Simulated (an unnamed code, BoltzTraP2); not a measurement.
# Cu3TeF (invented, antiperovskite type): deformation potentials from strained cells

Wanted: volume and shear deformation potentials of Cu3TeF (invented, antiperovskite type), with elastic constants from the same runs. The cell was relaxed beforehand at this level; its volume lies 48.8 % under that of the starting entry.

Calculated with the unnamed code; DFT PBEsol, scalar-relativistic, plane waves, PAW.

## 1. Set-up

It takes space group Pm-3m (No. 221, cubic). The conventional cell has a = 4.769 Å, b = 4.769 Å, c = 4.769 Å, α = 90.00°, β = 90.00°, γ = 90.00°. Nearest to F lie 12 Cu at 3.37 Å. Te has 6 Cu at 2.38 Å nearest. Nearest to Cu lie 2 Te at 2.38 Å. Farther neighbours and most contacts between anions are not listed.

## 2. Tighter thresholds

The runs that follow take small differences, which need a base closer to rest than an ordinary relaxation gives.

input.yaml reads:

```yaml
crystal:
  lattice:
    - [4.7686877675, 0.0, 0.0]
    - [0.0, 4.7686877675, 0.0]
    - [0.0, 0.0, 4.7686877675]
  atoms:
    - { symbol: F, position: [0.0, 0.0, 0.0] }
    - { symbol: Te, position: [0.5, 0.5, 0.5] }
    - { symbol: Cu, position: [0.5, 0.5, 0.0] }
    - { symbol: Cu, position: [0.5, 0.0, 0.5] }
    - { symbol: Cu, position: [0.0, 0.5, 0.5] }
kpoints:
  mp_grid: { grid: [6, 6, 6] }
hamiltonian:
  xc: pbesol
scf:
  occupations: { method: fixed }
output:
  forces: true
  stress: true
  eigenvalues: true
relax:
  adjacent_minimum: "off"
  f_tol: 0.001
  max_steps: 60
  cell: { stress_tol: 0.01 }
```

Started as:

```sh
$ dft run input.yaml --threads 4 --pin off --max-ram 9216MiB --backend cpu --events-out ev --progress --plain --runs-dir out
```

Numbers of over 12 decimals in the logs are rounded to 6 here.

Log:

```text
Engine: dft, x86_64-unknown-linux-gnu
Pseudopotentials: kind: paw
Pseudopotential: F, paw, valence charge 7, recommended cutoff 420 eV (normal), F.paw
Pseudopotential: Te, paw, valence charge 16, recommended cutoff 420 eV (normal), Te.paw
Pseudopotential: Cu, paw, valence charge 19, recommended cutoff 420 eV (normal), Cu.paw
Functional definition: PBEsol
  exchange = pbesol_x
[...]
cell:  # Å, volume = 108.4418 Å³
    - [4.7686877675, 0.0, 0.0]
    - [0.0, 4.7686877675, 0.0]
    - [0.0, 0.0, 4.7686877675]
  atoms:
    - { symbol: F, position: [0.0, 0.0, 0.0] }
    - { symbol: Te, position: [0.5, 0.5, 0.5] }
    - { symbol: Cu, position: [0.5, 0.5, 0.0] }
    - { symbol: Cu, position: [0.5, 0.0, 0.5] }
    - { symbol: Cu, position: [0.0, 0.5, 0.5] }
[key lines of the parts left out:]
SCF converged after 9 iterations
Free energy (F): -27463.968107 eV
Fermi energy:    5.928757 eV
P = ⅓ Tr σ = -0.0015 GPa (-0.015 kbar)
```

Elapsed: 2.6 s, on 4 threads of Intel Xeon Platinum 8488C (Sapphire Rapids), shared host; peak memory 0.54 GiB; 9.3 s of CPU time.

Little changed from the start: no atom moved by 0.005 Å and no cell edge by 0.1 %.

This step gave:

* free energy: -27463.9681 eV
* pressure: -0.001520 GPa
* energy per atom: -5492.7936 eV
* volume per atom: 21.69 Å³
* VBM k: 0, -0.5, -0.5
* CBM k: 0, 0, 0
* gap on the ground-state mesh: 2.021 eV
* direct gap on the ground-state mesh: 2.041 eV

## 3. Effective masses

Central differences along 13 directions give the curvature at each extremum. Two step lengths are used, which the caption names.

input.yaml, the sections that differ from step 2:

```yaml
scf:
  occupations: { method: gaussian, width: 0.01 }
  n_extra_bands: 11
output:
  eigenvalues: true
  eigenstates:
    kpoints:
      - [0.0, 0.0, 0.0]
      - [0.006071682, 0.0, 0.0]
      - [0.0, 0.006071682, 0.0]
      - [0.0, 0.0, 0.006071682]
      - [0.004293327, 0.004293327, 0.0]
      - [0.004293327, -0.004293327, 0.0]
      - [0.004293327, 0.0, 0.004293327]
      - [0.004293327, 0.0, -0.004293327]
      [... 151 more points cut here ...]
checkpoint:
  read: start.run
  write: ck
  compress: false
  write_wavefunctions: false
  write_every: 100000
# crystal, kpoints, hamiltonian: as in step 2
# relax: removed
```

Log:

```text
Warning: checkpoint.read: basis.xc_grid differs: saved 2, current 1 (points along each axis for each point of the dense box; where the key is left out runs that use forces, runs that use the stress, dielectric runs by a finite field, finite-displacement phonons, runs of phonons.displacement_patterns under a GGA or a meta-GGA, phonons by method: dfpt, dielectric runs by the response, runs on support functions, runs on [...]
[...]
--- Band table (eV; the first three rows and the last of 20) ---
  k-point 0: bands = [... 36 lower, 4.9871, 5.4542, 5.4542, 5.4542, 7.9495, 7.9495, 8.2018, 13.7297, ... 7 higher]
  k-point 1: bands = [... 36 lower, 4.9645, 5.4678, 5.4833, 5.4833, 8.0002, 8.1270, 8.9781, 12.9233, ... 7 higher]
  k-point 2: bands = [... 36 lower, 4.9456, 5.4885, 5.5220, 5.5220, 8.1180, 8.2869, 11.0235, 11.9299, ... 7 higher]
  k-point 19: bands = [... 36 lower, 5.0029, 5.6455, 5.6455, 5.6455, 8.8432, 8.8432, 8.8432, 14.0197, ... 7 higher]
[key lines of the parts left out:]
SCF converged after 3 iterations
Free energy (F): -27463.968149 eV
Fermi energy:    6.939188 eV
```

Elapsed: 6.7 s, on 4 threads; peak memory 0.73 GiB.

This step gave:

| Property | Result |
| --- | --- |
| gap | 2.021 eV |
| least direct gap at the extrema | 2.041 eV |

Principal masses from central differences at 0.008 and 0.03 1/Å; none where several bands meet, where no mass tensor could be fitted or where the gap at the point is too small for a parabola. Band extrema:

```
      band  point  k1    k2    k3  valleys in the zone  degeneracy  E - E_VBM (eV)  direct gap there (eV)  m1 (m_e)  m2 (m_e)  m3 (m_e)  DOS mass of one valley (m_e)  conductivity mass (m_e)  non-parabolicity (1/eV)
conduction      Γ   0     0     0                    1           2           2.021                  2.495         -         -         -                             -                        -                        -
conduction      M   0  -0.5  -0.5                    3           1           2.041                  2.041      0.26      0.26     0.722                         0.365                     0.33                        -
   valence      M   0  -0.5  -0.5                    3           2               0                  2.041         -         -         -                             -                        -                        -
```

The refined gap is 2.021 eV, within a few meV of the value on the ground-state mesh. Spin–orbit coupling is left out, and with these heavy atoms it can move the edges and change the masses.

## 4. Strained cell: uniform, +0.5 %

Uniform scaling of the cell gives the volume potentials and the stiffness against it.

The cell differs from the one that the last finished run ended in (a 4.769 → 4.793 Å, b 4.769 → 4.793 Å, c 4.769 → 4.793 Å).

input.yaml reads:

```yaml
crystal:
  lattice:
    - [4.7925312063, 0.0, 0.0]
    - [0.0, 4.7925312063, 0.0]
    - [0.0, 0.0, 4.7925312063]
  atoms:
    - { symbol: F, position: [0.0, 0.0, 0.0] }
    - { symbol: Te, position: [0.5, 0.5, 0.5] }
    - { symbol: Cu, position: [0.5, 0.5, 0.0] }
    - { symbol: Cu, position: [0.5, 0.0, 0.5] }
    - { symbol: Cu, position: [0.0, 0.5, 0.5] }
kpoints:
  mp_grid: { grid: [6, 6, 6] }
hamiltonian:
  xc: pbesol
scf:
  occupations: { method: gaussian, width: 0.01 }
  n_extra_bands: 8
output:
  forces: true
  stress: true
  eigenvalues: true
  eigenstates:
    kpoints:
      - [0.0, 0.0, 0.0]
      - [0.0, 0.5, 0.5]
      - [0.5, 0.0, 0.5]
      - [0.5, 0.5, 0.0]
      - [0.0, 0.5, 0.5]
      - [0.5, 0.0, 0.5]
      - [0.5, 0.5, 0.0]
  write_potential: true
  volumetric_format: npy
```

Log:

```text
[...]
Crystal: 5 atoms, lattice volume = 110.077 Å³
Basis set: ecut = 420 eV, 2109 PW (Γ), exchange–correlation on 72×72×72 points (8 copies of the dense FFT grid, shifted against one another)
Bands: 48, of which v1, the nominal top of the filled ones, is band 40 counted from 1 (39 counted from 0)
Symmetry: 48 space group operations
[...]
k-points: 20 of 216
[...]
k-point 0: bands = [... 36 lower, 4.8272, 5.3117, 5.3117, 5.3117, 7.7411, 7.7411, 7.9545, 13.4979, ... 4 higher]
  k-point 1: bands = [... 36 lower, 4.8052, 5.3206, 5.3386, 5.3386, 7.7903, 7.9027, 8.7390, 12.7095, ... 4 higher]
  k-point 2: bands = [... 36 lower, 4.7840, 5.3345, 5.3748, 5.3748, 7.9044, 8.0568, 10.7747, 11.7270, ... 4 higher]
  k-point 19: bands = [... 36 lower, 4.8759, 5.4705, 5.4705, 5.4705, 8.6760, 8.6760, 8.6760, 13.7636, ... 4 higher]
[key lines of the parts left out:]
SCF converged after 9 iterations
Free energy (F): -27463.963870 eV
Fermi energy:    6.752576 eV
P = ⅓ Tr σ = -0.7914 GPa (-7.914 kbar)
```

Elapsed: 2 s, on 4 threads; peak memory 0.53 GiB; 6.7 s of CPU time.

From the run's Fermi level; bands 1 to 40 are filled. Levels at the listed points:

```
 k1   k2   k3  band 38 (eV)  band 39 (eV)  band 40 (eV)  band 41 (eV)  band 42 (eV)  band 43 (eV)
  0    0    0        -1.441        -1.441        -1.441        0.9885        0.9885         1.202
  0  0.5  0.5        -1.276       -0.9885       -0.9885         1.034         1.069         4.479
0.5    0  0.5        -1.276       -0.9885       -0.9885         1.034         1.069         4.479
0.5  0.5    0        -1.276       -0.9885       -0.9885         1.034         1.069         4.479
  0  0.5  0.5        -1.276       -0.9885       -0.9885         1.034         1.069         4.479
0.5    0  0.5        -1.276       -0.9885       -0.9885         1.034         1.069         4.479
0.5  0.5    0        -1.276       -0.9885       -0.9885         1.034         1.069         4.479
```

The pressure is -0.79 GPa.

The run ends at a pressure of -0.79 GPa.

## 5. Strained cell: uniform, -0.5 %

The same strain reversed: the difference of the two runs gives the linear term.

The cell differs from the one that the last finished run ended in (a 4.793 → 4.745 Å, b 4.793 → 4.745 Å, c 4.793 → 4.745 Å).

input.yaml: that of step 4 with these lines changed.

```diff
@@ -2,5 +2,5 @@
   lattice:
-    - [4.7925312063, 0.0, 0.0]
-    - [0.0, 4.7925312063, 0.0]
-    - [0.0, 0.0, 4.7925312063]
+    - [4.7448443287, 0.0, 0.0]
+    - [0.0, 4.7448443287, 0.0]
+    - [0.0, 0.0, 4.7448443287]
   atoms:
```

Log:

```text
[...]
Crystal: 5 atoms, lattice volume = 106.823 Å³
Basis set: ecut = 420 eV, 2103 PW (Γ), exchange–correlation on 64×64×64 points (8 copies of the dense FFT grid, shifted against one another)
Bands: 48, of which v1, the nominal top of the filled ones, is band 40 counted from 1 (39 counted from 0)
Symmetry: 48 space group operations
[...]
k-points: 20 of 216
[...]
k-point 0: bands = [... 36 lower, 5.1502, 5.5998, 5.5998, 5.5998, 8.1623, 8.1623, 8.4542, 13.9661, ... 4 higher]
  k-point 1: bands = [... 36 lower, 5.1268, 5.6182, 5.6311, 5.6311, 8.2145, 8.3553, 9.2227, 13.1413, ... 4 higher]
  k-point 2: bands = [... 36 lower, 5.1105, 5.6454, 5.6724, 5.6724, 8.3361, 8.5217, 11.2771, 12.1370, ... 4 higher]
  k-point 19: bands = [... 36 lower, 5.1323, 5.8241, 5.8241, 5.8241, 9.0139, 9.0139, 9.0139, 14.2817, ... 4 higher]
[key lines of the parts left out:]
SCF converged after 9 iterations
Free energy (F): -27463.963957 eV
Fermi energy:    7.109291 eV
P = ⅓ Tr σ = 0.8527 GPa (8.527 kbar)
```

The job ended after 1.9 s (4 threads; peak memory 0.53 GiB; 6.2 s of CPU time).

From the run's Fermi level; bands 1 to 40 are filled. Levels at the listed points:

```
 k1   k2   k3  band 38 (eV)  band 39 (eV)  band 40 (eV)  band 41 (eV)  band 42 (eV)  band 43 (eV)
  0    0    0         -1.51         -1.51         -1.51         1.053         1.053         1.345
  0  0.5  0.5        -1.284        -1.012        -1.012         1.012         1.122         4.511
0.5    0  0.5        -1.284        -1.012        -1.012         1.012         1.122         4.511
0.5  0.5    0        -1.284        -1.012        -1.012         1.012         1.122         4.511
  0  0.5  0.5        -1.284        -1.012        -1.012         1.012         1.122         4.511
0.5    0  0.5        -1.284        -1.012        -1.012         1.012         1.122         4.511
0.5  0.5    0        -1.284        -1.012        -1.012         1.012         1.122         4.511
```

The pressure is 0.85 GPa.

The run ends at a pressure of 0.85 GPa.

## 6. Strained cell: along z, +0.5 %

A stretch along z lowers the symmetry: it can split degenerate edges and shift valleys on the z axis against those on x and y.

The cell differs from the one that the last finished run ended in (a 4.745 → 4.769 Å, b 4.745 → 4.769 Å, c 4.745 → 4.793 Å).

input.yaml: that of step 5 with these lines changed.

```diff
@@ -2,5 +2,5 @@
   lattice:
-    - [4.7448443287, 0.0, 0.0]
-    - [0.0, 4.7448443287, 0.0]
-    - [0.0, 0.0, 4.7448443287]
+    - [4.7686877675, 0.0, 0.0]
+    - [0.0, 4.7686877675, 0.0]
+    - [0.0, 0.0, 4.7925312063]
   atoms:
```

Log:

```text
[...]
Crystal: 5 atoms, lattice volume = 108.984 Å³
Basis set: ecut = 420 eV, 2105 PW (Γ), exchange–correlation on 64×64×72 points (8 copies of the dense FFT grid, shifted against one another)
Bands: 48, of which v1, the nominal top of the filled ones, is band 40 counted from 1 (39 counted from 0)
Symmetry: 16 space group operations
[...]
k-points: 40 of 216
[...]
k-point 0: bands = [... 36 lower, 4.9339, 5.4062, 5.4062, 5.4068, 7.8651, 7.8931, 8.1202, 13.6417, ... 4 higher]
  k-point 1: bands = [... 36 lower, 4.9107, 5.4183, 5.4333, 5.4333, 7.9420, 8.0594, 8.8666, 12.8630, ... 4 higher]
  k-point 2: bands = [... 36 lower, 4.9000, 5.4364, 5.4695, 5.4695, 8.0551, 8.2175, 10.8967, 11.8837, ... 4 higher]
  k-point 39: bands = [... 36 lower, 4.9611, 5.5831, 5.5831, 5.5947, 8.7618, 8.7997, 8.7997, 13.9056, ... 4 higher]
[key lines of the parts left out:]
SCF converged after 11 iterations
Free energy (F): -27463.966906 eV
Fermi energy:    6.874363 eV
P = ⅓ Tr σ = -0.2682 GPa (-2.682 kbar)
```

It took 3.3 s on 4 threads; peak memory 0.57 GiB.

From the run's Fermi level; bands 1 to 40 are filled. Levels at the listed points:

```
 k1   k2   k3  band 38 (eV)  band 39 (eV)  band 40 (eV)  band 41 (eV)  band 42 (eV)  band 43 (eV)
  0    0    0        -1.468        -1.468        -1.468        0.9908         1.019         1.246
  0  0.5  0.5        -1.296        -1.006       -0.9908         1.055         1.069         4.484
0.5    0  0.5        -1.296        -1.006       -0.9908         1.055         1.069         4.484
0.5  0.5    0        -1.293        -1.006        -1.006         1.028          1.04         4.459
  0  0.5  0.5        -1.296        -1.006       -0.9908         1.055         1.069         4.484
0.5    0  0.5        -1.296        -1.006       -0.9908         1.055         1.069         4.484
0.5  0.5    0        -1.293        -1.006        -1.006         1.028          1.04         4.459
```

At this level the gap is 1.98 eV on the k-mesh of the self-consistent run, which can miss the band edges.

## 7. Strained cell: along z, -0.5 %

The same strain reversed: the difference of the two runs gives the linear term.

The cell differs from the one that the last finished run ended in (c 4.793 → 4.745 Å).

input.yaml: that of step 6 with these lines changed.

```diff
@@ -4,3 +4,3 @@
     - [0.0, 4.7686877675, 0.0]
-    - [0.0, 0.0, 4.7925312063]
+    - [0.0, 0.0, 4.7448443287]
   atoms:
```

Log:

```text
[...]
Crystal: 5 atoms, lattice volume = 107.900 Å³
Basis set: ecut = 420 eV, 2103 PW (Γ), exchange–correlation on 64×64×64 points (8 copies of the dense FFT grid, shifted against one another)
Bands: 48, of which v1, the nominal top of the filled ones, is band 40 counted from 1 (39 counted from 0)
Symmetry: 16 space group operations
[...]
k-points: 40 of 216
[...]
k-point 0: bands = [... 36 lower, 5.0416, 5.5021, 5.5026, 5.5026, 8.0063, 8.0327, 8.2868, 13.8028, ... 4 higher]
  k-point 1: bands = [... 36 lower, 5.0196, 5.5177, 5.5336, 5.5336, 8.0589, 8.1950, 9.0914, 12.9845, ... 4 higher]
  k-point 2: bands = [... 36 lower, 4.9921, 5.5410, 5.5752, 5.5752, 8.1815, 8.3569, 11.1510, 11.9768, ... 4 higher]
  k-point 39: bands = [... 36 lower, 5.0462, 5.6971, 5.7087, 5.7087, 8.8869, 8.8869, 8.9252, 14.0786, ... 4 higher]
[key lines of the parts left out:]
SCF converged after 11 iterations
Free energy (F): -27463.966875 eV
Fermi energy:    6.998057 eV
P = ⅓ Tr σ = 0.2799 GPa (2.799 kbar)
```

Run time: 3.1 s. Hardware: 4 threads; peak memory 0.57 GiB; 11 s of CPU time.

From the run's Fermi level; bands 1 to 40 are filled. Levels at the listed points:

```
 k1   k2   k3  band 38 (eV)  band 39 (eV)  band 40 (eV)  band 41 (eV)  band 42 (eV)  band 43 (eV)
  0    0    0        -1.496        -1.495        -1.495         1.008         1.035         1.289
  0  0.5  0.5        -1.296        -1.024        -1.008         1.013         1.073         4.464
0.5    0  0.5        -1.296        -1.024        -1.008         1.013         1.073         4.464
0.5  0.5    0          -1.3        -1.009        -1.009          1.04         1.103         4.516
  0  0.5  0.5        -1.296        -1.024        -1.008         1.013         1.073         4.464
0.5    0  0.5        -1.296        -1.024        -1.008         1.013         1.073         4.464
0.5  0.5    0          -1.3        -1.009        -1.009          1.04         1.103         4.516
```

The run ends at a pressure of 0.28 GPa.

## 8. Strained cell: shear along [111], +0.5 %

A shear along [111] gives the trigonal potential and C44.

The cell differs from the one that the last finished run ended in (c 4.745 → 4.769 Å, α 90.0 → 89.4°, β 90.0 → 89.4°, γ 90.0 → 89.4°).

input.yaml: that of step 7 with these lines changed.

```diff
@@ -2,5 +2,5 @@
   lattice:
-    - [4.7686877675, 0.0, 0.0]
-    - [0.0, 4.7686877675, 0.0]
-    - [0.0, 0.0, 4.7448443287]
+    - [4.7686877675, 0.0238434388, 0.0238434388]
+    - [0.0238434388, 4.7686877675, 0.0238434388]
+    - [0.0238434388, 0.0238434388, 4.7686877675]
   atoms:
```

Log:

```text
[...]
Crystal: 5 atoms, lattice volume = 108.434 Å³
Basis set: ecut = 420 eV, 2103 PW (Γ), exchange–correlation on 64×64×64 points (8 copies of the dense FFT grid, shifted against one another)
Bands: 48, of which v1, the nominal top of the filled ones, is band 40 counted from 1 (39 counted from 0)
Symmetry: 12 space group operations
[...]
k-points: 32 of 216
[...]
k-point 0: bands = [... 36 lower, 4.9882, 5.4512, 5.4561, 5.4561, 7.9514, 7.9514, 8.2019, 13.5977, ... 4 higher]
  k-point 1: bands = [... 36 lower, 4.9655, 5.4673, 5.4838, 5.4841, 8.0021, 8.1280, 8.9789, 12.8930, ... 4 higher]
  k-point 2: bands = [... 36 lower, 4.9514, 5.4882, 5.5201, 5.5251, 8.1196, 8.2870, 11.0243, 11.9139, ... 4 higher]
  k-point 31: bands = [... 36 lower, 5.0049, 5.6139, 5.6629, 5.6629, 8.7783, 8.8775, 8.8775, 14.0189, ... 4 higher]
[key lines of the parts left out:]
SCF converged after 9 iterations
Free energy (F): -27463.969175 eV
Fermi energy:    6.942697 eV
P = ⅓ Tr σ = -0.0053 GPa (-0.053 kbar)
```

Elapsed: 2.4 s, on 4 threads; peak memory 0.55 GiB; 8.6 s of CPU time.

From the run's Fermi level; bands 1 to 40 are filled. Levels at the listed points:

```
 k1   k2   k3  band 38 (eV)  band 39 (eV)  band 40 (eV)  band 41 (eV)  band 42 (eV)  band 43 (eV)
  0    0    0        -1.491        -1.487        -1.487         1.009         1.009         1.259
  0  0.5  0.5        -1.302        -1.017        -1.009         1.028         1.063         4.454
0.5    0  0.5        -1.302        -1.017        -1.009         1.028         1.063         4.454
0.5  0.5    0        -1.302        -1.017        -1.009         1.028         1.063         4.454
  0  0.5  0.5        -1.302        -1.017        -1.009         1.028         1.063         4.454
0.5    0  0.5        -1.302        -1.017        -1.009         1.028         1.063         4.454
0.5  0.5    0        -1.302        -1.017        -1.009         1.028         1.063         4.454
```

The run ends at a pressure of -0.01 GPa.

[end of part 1 of 2]

[Launcher and loader lines and one remark on files are left out of these logs.]

[Logs are printed without paths, hosts, clocks, repeated set-up lines and the standing remarks that a program may print on its own settings, such as how far it seeks lower states.]

[Hosts, paths, dates, database ids (printed as entryN), source tags and the programs' standing remarks are cut or masked in the printed files.]
